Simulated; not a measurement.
# Photoemission of amorphous In2O3, part 5 of 7

Aim: make a small model of amorphous In2O3 and see how disorder spreads its core levels and valence spectrum. Spin–orbit coupling is left out of the bands throughout.

DFT, PBE, plane-wave PAW, scalar-relativistic; PAW set soft_1.

So far. Step 5 (Dynamics at 300 K): Beyond half the shortest lattice vector, 4.0 Å, g(r) counts periodic images.

## 6. Relaxing the atoms

The quenched cell is relaxed to a local minimum.

File input.yaml:

```yaml
crystal:
  lattice:
    - [7.9594452596, 0.0, 0.0]
    - [0.0, 7.9594452596, 0.0]
    - [0.0, 0.0, 7.9594452596]
  atoms:
    - { symbol: In, position: [0.3207737154, 0.4781361596, 0.2180080769] }
    - { symbol: In, position: [0.2789954884, 1.1373721848, 0.5499380086] }
    - { symbol: In, position: [-0.0033270348, 0.8584847061, 0.8749425851] }
    - { symbol: In, position: [0.5660163239, 0.1740083338, 0.2372176412] }
    - { symbol: In, position: [0.8754808858, 0.4260489522, 0.9704411732] }
    - { symbol: In, position: [0.6762841177, 0.6488790165, 0.2225470572] }
    - { symbol: In, position: [0.2070473918, 0.1666498111, 1.0098588689] }
    - { symbol: In, position: [0.2364661402, 0.8257605451, 0.3310430023] }
    - { symbol: In, position: [0.3245106426, 0.553987888, 0.7998851554] }
    - { symbol: In, position: [-0.0195579546, 0.5528744238, 0.5495109924] }
    - { symbol: In, position: [0.8724419935, 1.1529615932, 0.6393769656] }
    - { symbol: In, position: [-0.0800886637, 0.0255730393, 0.252375896] }
    - { symbol: In, position: [0.5687260194, 0.9052961902, 0.9654391715] }
    - { symbol: In, position: [0.6050941848, 0.7808509922, 0.5923533138] }
    - { symbol: O, position: [-0.1618284115, 0.6793525309, 0.018031868] }
    - { symbol: O, position: [0.1302352568, 0.1153355623, 0.7662245157] }
    - { symbol: O, position: [0.1411674042, -0.0796614188, 0.0922688369] }
    - { symbol: O, position: [0.5383713885, 0.6878904474, 0.8263095504] }
    - { symbol: O, position: [0.1042011022, 0.5811761455, 0.3221308566] }
    - { symbol: O, position: [0.0564948121, 0.9763851731, 0.4592654942] }
    - { symbol: O, position: [0.7693961117, 0.2082632654, 0.4043935126] }
    - { symbol: O, position: [0.6028178467, 0.4123039675, 0.1349833326] }
    - { symbol: O, position: [0.125819739, 0.7042321995, 0.7093583069] }
    - { symbol: O, position: [0.7600609588, 0.9400890837, 0.7614849714] }
    - { symbol: O, position: [-0.2047611127, 0.6937232479, 0.4507243415] }
    - { symbol: O, position: [0.9311342033, 0.1900827888, 1.0509664005] }
    - { symbol: O, position: [0.6859600924, 0.9361169098, 0.1912971562] }
    - { symbol: O, position: [0.1779902517, 0.4355028687, 0.9845127196] }
    - { symbol: O, position: [0.4314253473, -0.0600941013, 0.4730195886] }
    - { symbol: O, position: [-0.1691407765, 0.4044940342, 0.7160196592] }
    - { symbol: O, position: [0.4707033839, 0.1372862416, 0.9815054827] }
    - { symbol: O, position: [0.2901430301, 0.2088397433, 0.2842801549] }
    - { symbol: O, position: [0.3438213105, 0.3982203012, 0.5875993293] }
    - { symbol: O, position: [0.4232108199, 0.7135298554, 0.1615834741] }
    - { symbol: O, position: [0.4362518589, 0.4922320378, 0.4654369396] }
kpoints:
  mp_grid: { grid: [2, 2, 2] }
scf:
  occupations: { method: fermi_dirac, width: 0.03 }
  n_extra_bands: 25
hamiltonian:
  xc: pbe
  pseudopotentials: { kind: paw, paw: { folder: soft_1 } }
output:
  forces: true
relax:
  f_tol: 0.05
  max_steps: 60
```

Launch:

```bash
$ dft run input.yaml --threads 8 --pin off --max-ram 23552MiB --backend cpu --events-out ev --progress --plain --runs-dir out
```

Numbers of over 12 decimals in the logs are rounded to 6 here.

What it wrote:

```text
[...]
Crystal: 35 atoms, lattice volume = 504.253 Å³
Basis set: ecut = 420 eV, 9795 PW (Γ), exchange–correlation on 108×108×108 points (8 copies of the dense FFT grid, shifted against one another)
Bands: 179, of which v1, the nominal top of the filled ones, is band 154 counted from 1 (153 counted from 0)
Symmetry: 1 space group operations
[...]
k-points: 8
[...]
SCF iter   1: F=—  HF=-90284.471011 eV  |F-HF|=—  |Δ(HF+E_count)|=         —  Δρ=8.37e-2  dr2=5.15e1  ethr=3.10e-3  ⟨swp⟩=6.0  Hψ=5169  notcnv=0
[...]
SCF iter   9: F=-90276.857699 eV  HF=-90276.857702 eV  |F-HF|=3.65e-6  |Δ(HF+E_count)|=   1.27e-5  Δρ=4.32e-5  dr2=1.24e-5  ethr=2.03e-8  ⟨swp⟩=2.0  Hψ=4546  notcnv=0
SCF 1 converged in 9 iterations: F = -90276.857699 eV  dr2 = 1.24e-5
[...]
relax step   1: F+E_penalty+E_count = -90276.85769874 eV  Δ(F+E_penalty+E_count) = +0.000e0 eV  max|allowed force component| = 1.214e0 eV/Å  Δτ_max = 0.0000 Å  (9 SCF iters, dr2 threshold 6.25e-5 eV, accepted)
[...]
SCF iter   7: F=-90277.609668 eV  HF=-90277.609683 eV  |F-HF|=1.44e-5  |Δ(HF+E_count)|=   2.64e-5  Δρ=6.03e-5  dr2=2.53e-5  ethr=2.99e-8  ⟨swp⟩=2.0  Hψ=5084  notcnv=0
SCF 2 converged in 7 iterations: F = -90277.609668 eV  dr2 = 2.53e-5
[...]
relax step   2: F+E_penalty+E_count = -90277.60966809 eV  Δ(F+E_penalty+E_count) = -7.520e-1 eV  max|allowed force component| = 6.528e-1 eV/Å  Δτ_max = 0.1826 Å  (7 SCF iters, dr2 threshold 9.21e-5 eV, accepted)
SCF iter   1: F=—  HF=-90278.169775 eV  |F-HF|=—  |Δ(HF+E_count)|=         —  Δρ=2.34e-2  dr2=1.29e0  ethr=2.56e-3  ⟨swp⟩=4.4  Hψ=3838  notcnv=0  defer=60
[...]
SCF iter   8: F=-90277.973174 eV  HF=-90277.973185 eV  |F-HF|=1.04e-5  |Δ(HF+E_count)|=   3.10e-6  Δρ=5.15e-5  dr2=1.49e-5  ethr=8.65e-9  ⟨swp⟩=4.0  Hψ=4379  notcnv=0
SCF 3 converged in 8 iterations: F = -90277.973174 eV  dr2 = 1.49e-5
[...]
relax step   3: F+E_penalty+E_count = -90277.97317441 eV  Δ(F+E_penalty+E_count) = -3.635e-1 eV  max|allowed force component| = 9.138e-1 eV/Å  Δτ_max = 0.2000 Å  (8 SCF iters, dr2 threshold 2.66e-5 eV, accepted)
[... from here on, the SCF cycles and remarks between the steps are left out ...]
relax step   4: F+E_penalty+E_count = -90278.36334523 eV  Δ(F+E_penalty+E_count) = -3.902e-1 eV  max|allowed force component| = 1.795e0 eV/Å  Δτ_max = 0.1965 Å  (9 SCF iters, dr2 threshold 1.00e-4 eV, accepted)
relax step   5: F+E_penalty+E_count = -90279.22414906 eV  Δ(F+E_penalty+E_count) = -8.608e-1 eV  max|allowed force component| = 1.972e0 eV/Å  Δτ_max = 0.1946 Å  (11 SCF iters, dr2 threshold 1.00e-4 eV, accepted)
relax step   6: F+E_penalty+E_count = -90280.01730247 eV  Δ(F+E_penalty+E_count) = -7.932e-1 eV  max|allowed force component| = 7.274e-1 eV/Å  Δτ_max = 0.1973 Å  (10 SCF iters, dr2 threshold 1.00e-4 eV, accepted)
relax step   7: F+E_penalty+E_count = -90280.50897015 eV  Δ(F+E_penalty+E_count) = -4.917e-1 eV  max|allowed force component| = 4.299e-1 eV/Å  Δτ_max = 0.2000 Å  (8 SCF iters, dr2 threshold 7.20e-5 eV, accepted)
relax step   8: F+E_penalty+E_count = -90280.69453677 eV  Δ(F+E_penalty+E_count) = -1.856e-1 eV  max|allowed force component| = 3.895e-1 eV/Å  Δτ_max = 0.2000 Å  (7 SCF iters, dr2 threshold 2.51e-5 eV, accepted)
relax step   9: F+E_penalty+E_count = -90280.85352430 eV  Δ(F+E_penalty+E_count) = -1.590e-1 eV  max|allowed force component| = 4.850e-1 eV/Å  Δτ_max = 0.1937 Å  (7 SCF iters, dr2 threshold 5.30e-5 eV, accepted)
relax step  10: F+E_penalty+E_count = -90280.99871234 eV  Δ(F+E_penalty+E_count) = -1.452e-1 eV  max|allowed force component| = 4.762e-1 eV/Å  Δτ_max = 0.1980 Å  (7 SCF iters, dr2 threshold 1.00e-4 eV, accepted)
relax step  11: F+E_penalty+E_count = -90281.13837520 eV  Δ(F+E_penalty+E_count) = -1.397e-1 eV  max|allowed force component| = 2.502e-1 eV/Å  Δτ_max = 0.1957 Å  (7 SCF iters, dr2 threshold 1.00e-4 eV, accepted)
relax step  12: F+E_penalty+E_count = -90281.21801191 eV  Δ(F+E_penalty+E_count) = -7.964e-2 eV  max|allowed force component| = 6.804e-2 eV/Å  Δτ_max = 0.2000 Å  (8 SCF iters, dr2 threshold 1.73e-5 eV, accepted)
relax step  13: F+E_penalty+E_count = -90281.23420235 eV  Δ(F+E_penalty+E_count) = -1.619e-2 eV  max|allowed force component| = 1.274e-1 eV/Å  Δτ_max = 0.2000 Å  (11 SCF iters, accepted)
relax step  14: F+E_penalty+E_count = -90281.29815125 eV  Δ(F+E_penalty+E_count) = -6.395e-2 eV  max|allowed force component| = 2.382e-1 eV/Å  Δτ_max = 0.2000 Å  (11 SCF iters, accepted)
relax step  15: F+E_penalty+E_count = -90281.35452953 eV  Δ(F+E_penalty+E_count) = -5.638e-2 eV  max|allowed force component| = 9.864e-1 eV/Å  Δτ_max = 0.1939 Å  (7 SCF iters, dr2 threshold 5.67e-5 eV, accepted)
relax step  16: F+E_penalty+E_count = -90281.52632037 eV  Δ(F+E_penalty+E_count) = -1.718e-1 eV  max|allowed force component| = 6.018e-1 eV/Å  Δτ_max = 0.1952 Å  (7 SCF iters, dr2 threshold 1.00e-4 eV, accepted)
relax step  17: F+E_penalty+E_count = -90281.67117825 eV  Δ(F+E_penalty+E_count) = -1.449e-1 eV  max|allowed force component| = 4.564e-1 eV/Å  Δτ_max = 0.2000 Å  (7 SCF iters, dr2 threshold 1.00e-4 eV, accepted)
relax step  18: F+E_penalty+E_count = -90281.85969197 eV  Δ(F+E_penalty+E_count) = -1.885e-1 eV  max|allowed force component| = 3.275e-1 eV/Å  Δτ_max = 0.1961 Å  (7 SCF iters, dr2 threshold 7.75e-5 eV, accepted)
relax step  19: F+E_penalty+E_count = -90282.01014529 eV  Δ(F+E_penalty+E_count) = -1.505e-1 eV  max|allowed force component| = 1.210e-1 eV/Å  Δτ_max = 0.2000 Å  (7 SCF iters, dr2 threshold 5.52e-5 eV, accepted)
relax step  20: F+E_penalty+E_count = -90282.08851815 eV  Δ(F+E_penalty+E_count) = -7.837e-2 eV  max|allowed force component| = 1.479e-1 eV/Å  Δτ_max = 0.2000 Å  (11 SCF iters, accepted)
relax step  21: F+E_penalty+E_count = -90282.09533836 eV  Δ(F+E_penalty+E_count) = -6.820e-3 eV  max|allowed force component| = 6.333e-1 eV/Å  Δτ_max = 0.1960 Å  (9 SCF iters, dr2 threshold 2.98e-6 eV, accepted)
relax step  22: F+E_penalty+E_count = -90282.17641164 eV  Δ(F+E_penalty+E_count) = -8.107e-2 eV  max|allowed force component| = 1.321e-1 eV/Å  Δτ_max = 0.2000 Å  (6 SCF iters, dr2 threshold 1.00e-4 eV, accepted)
SCF iter   1: F=—  HF=-90282.196091 eV  |F-HF|=—  |Δ(HF+E_count)|=         —  Δρ=4.34e-3  dr2=4.79e-2  ethr=1.45e-4  ⟨swp⟩=4.0  Hψ=3358  notcnv=0  defer=147
[...]
SCF iter  10: F=-90282.185963 eV  HF=-90282.185963 eV  |F-HF|=1.37e-8  |Δ(HF+E_count)|=   5.53e-8  Δρ=3.42e-6  dr2=5.89e-8  ethr=3.25e-11  ⟨swp⟩=4.0  Hψ=4428  notcnv=0
SCF 23 converged in 10 iterations: F = -90282.185963 eV  dr2 = 5.89e-8
relax step  23: F+E_penalty+E_count = -90282.18596291 eV  Δ(F+E_penalty+E_count) = -9.551e-3 eV  max|allowed force component| = 4.254e-2 eV/Å  Δτ_max = 0.0773 Å  (10 SCF iters, accepted)
SCF converged after 10 iterations
Free energy (F): -90282.185963 eV
[...]
Internal energy: -90282.185962 eV  (E = F + TS)
E sigma→0 (E₀):  -90282.185963 eV
Entropy (-TS):   -0.000001 eV (-0.000 meV/atom)
Fermi energy:    7.848190 eV
[...]
--- Forces (eV/Å), atoms counted from 1 ---
  atom   1  In     0.00409195     0.00847479     0.00249277
  atom   2  In    -0.00133359     0.00385459    -0.00075704
  atom   3  In    -0.00849493    -0.01346626     0.00059073
  atom   4  In     0.03943456     0.00465017     0.00547013
  atom   5  In    -0.03909974     0.00678294    -0.00267600
  atom   6  In     0.00785814    -0.00381471    -0.01443322
  atom   7  In     0.00485402     0.00068944    -0.01023404
  atom   8  In     0.00004488     0.00065838    -0.01658295
  atom   9  In     0.01407636     0.01797054    -0.03630918
  atom  10  In     0.00788854     0.01360668     0.02193163
  atom  11  In    -0.04254013     0.00360953    -0.00136256
  atom  12  In    -0.01783173    -0.01467425     0.02434490
  atom  13  In     0.01190964    -0.00377024     0.01381976
  atom  14  In     0.00359339     0.01434261     0.02526635
  atom  15  O      0.01000328     0.01000337     0.00551346
  atom  16  O      0.01575907    -0.00813704    -0.00100236
  atom  17  O     -0.00246591    -0.00607212    -0.01037125
  atom  18  O     -0.02068091     0.00514107     0.00743603
  atom  19  O     -0.00268403    -0.00822356     0.00409426
  atom  20  O     -0.00799140     0.01393015     0.01304250
  atom  21  O     -0.02811995    -0.01435921    -0.02043908
  atom  22  O     -0.00207213     0.00163863     0.00364941
  atom  23  O      0.01364732     0.00087692     0.01950138
  atom  24  O     -0.00881486     0.00703806    -0.01401196
  atom  25  O      0.00542924    -0.00528950    -0.01163661
  atom  26  O      0.00266911     0.00854021     0.00355789
  atom  27  O      0.00317353    -0.01082677    -0.01554671
  atom  28  O      0.00142429    -0.00308441     0.00045854
  atom  29  O      0.02238678    -0.02121905     0.02651185
  atom  30  O      0.02189740     0.00315710     0.00392467
  atom  31  O     -0.00268821    -0.01610892    -0.00725896
  atom  32  O     -0.01099102     0.01100272    -0.00474640
  atom  33  O     -0.00055334     0.00076240    -0.00735115
  atom  34  O      0.01076939    -0.01783533    -0.00741000
  atom  35  O     -0.00450607     0.01021378     0.00062645
  max |Σ_I F_I| component: 1.03e-4 eV/Å
--- Relaxed structure (23 steps of the walk, 23 accepted, 0 SCFs on fresh bases) ---
  F+E_penalty+E_count = -90282.18596291 eV   max|allowed force component| = 4.254e-2 eV/Å
  atoms:
    - { symbol: In, position: [0.314161, 0.428858, 0.299318] }
    - { symbol: In, position: [0.277290, 1.095751, 0.600806] }
    - { symbol: In, position: [-0.015908, 0.846068, 0.872492] }
    - { symbol: In, position: [0.592425, 0.165298, 0.298172] }
    - { symbol: In, position: [0.973748, 0.465665, 0.955738] }
    - { symbol: In, position: [0.676701, 0.650473, 0.216515] }
    - { symbol: In, position: [0.217512, 0.164933, 0.998356] }
    - { symbol: In, position: [0.236581, 0.791106, 0.298286] }
    - { symbol: In, position: [0.317472, 0.539474, 0.733835] }
    - { symbol: In, position: [-0.038580, 0.498022, 0.519755] }
    - { symbol: In, position: [0.822189, 1.158730, 0.682130] }
    - { symbol: In, position: [-0.043447, 0.059467, 0.263154] }
    - { symbol: In, position: [0.550821, 0.905157, 0.957679] }
    - { symbol: In, position: [0.599432, 0.787640, 0.581789] }
    - { symbol: O, position: [-0.165064, 0.672622, 0.015397] }
    - { symbol: O, position: [0.068525, 0.081148, 0.771390] }
    - { symbol: O, position: [0.116462, -0.083561, 0.089956] }
    - { symbol: O, position: [0.510619, 0.691444, 0.804819] }
    - { symbol: O, position: [0.088923, 0.560656, 0.289309] }
    - { symbol: O, position: [0.106391, 0.952567, 0.453215] }
    - { symbol: O, position: [0.837250, 0.233830, 0.430406] }
    - { symbol: O, position: [0.568942, 0.414743, 0.232295] }
    - { symbol: O, position: [0.073585, 0.646438, 0.730430] }
    - { symbol: O, position: [0.750925, 0.930664, 0.772994] }
    - { symbol: O, position: [-0.205411, 0.692613, 0.443596] }
    - { symbol: O, position: [0.965478, 0.238561, 1.075573] }
    - { symbol: O, position: [0.716851, 0.974782, 0.169469] }
    - { symbol: O, position: [0.241345, 0.431863, 0.965931] }
    - { symbol: O, position: [0.523530, 0.034542, 0.517304] }
    - { symbol: O, position: [-0.172687, 0.406236, 0.736556] }
    - { symbol: O, position: [0.416121, 0.095741, 0.843675] }
    - { symbol: O, position: [0.325604, 0.167286, 0.246797] }
    - { symbol: O, position: [0.226371, 0.353183, 0.559480] }
    - { symbol: O, position: [0.447971, 0.760609, 0.150105] }
    - { symbol: O, position: [0.390207, 0.649572, 0.477612] }
```

Run time: 97 s. Hardware: 8 threads of Intel Xeon at 2.60GHz (Ice Lake), shared host; peak memory 3.2 GiB; 12 min of CPU time.

The steps of the relaxation (22 of 23):

```csv
step,energy less that of the first step (eV),largest force component (eV/Å)
1,0.0000,1.2139
2,-0.7520,0.6528
3,-1.1155,0.9138
4,-1.5056,1.7955
5,-2.3665,1.9722
6,-3.1596,0.7274
7,-3.6513,0.4299
8,-3.8368,0.3895
9,-3.9958,0.4850
10,-4.1410,0.4762
11,-4.2807,0.2502
13,-4.3765,0.1274
14,-4.4405,0.2382
15,-4.4968,0.9864
16,-4.6686,0.6018
17,-4.8135,0.4564
18,-5.0020,0.3275
19,-5.1524,0.1210
20,-5.2308,0.1479
21,-5.2376,0.6333
22,-5.3187,0.1321
23,-5.3283,0.0425
```

The atoms that moved most (Å):

```csv
atom,dx,dy,dz,length
O35,-0.366,1.252,0.097,1.308
O31,-0.434,-0.331,-1.097,1.225
O29,0.733,0.753,0.352,1.109
O33,-0.935,-0.358,-0.224,1.026
In5,0.782,0.315,-0.117,0.851
O22,-0.270,0.019,0.775,0.820
In1,-0.053,-0.392,0.647,0.759
O23,-0.416,-0.460,0.168,0.642
```

This step gave:

```yaml
free_energy: -90282.1860 eV
fermi_energy: 7.848 eV
gap_by_band_count: 0.7881 eV
```

The relaxation ends 152 meV an atom lower, with a largest force component of 0.043 eV/Å.

(Continued in part 6 of 7.)

[Logs are printed without paths, hosts, clocks, repeated set-up lines and the standing remarks that a program may print on its own settings, such as how far it seeks lower states.]

[Hosts, paths, dates, database ids (printed as entryN), source tags and the programs' standing remarks are cut or masked in the printed files.]

[Maps of the electrostatic potential energy from the program leave out the sawtooth potential of an applied field or a dipole correction, so their vacuum need not be flat; work functions include it.]
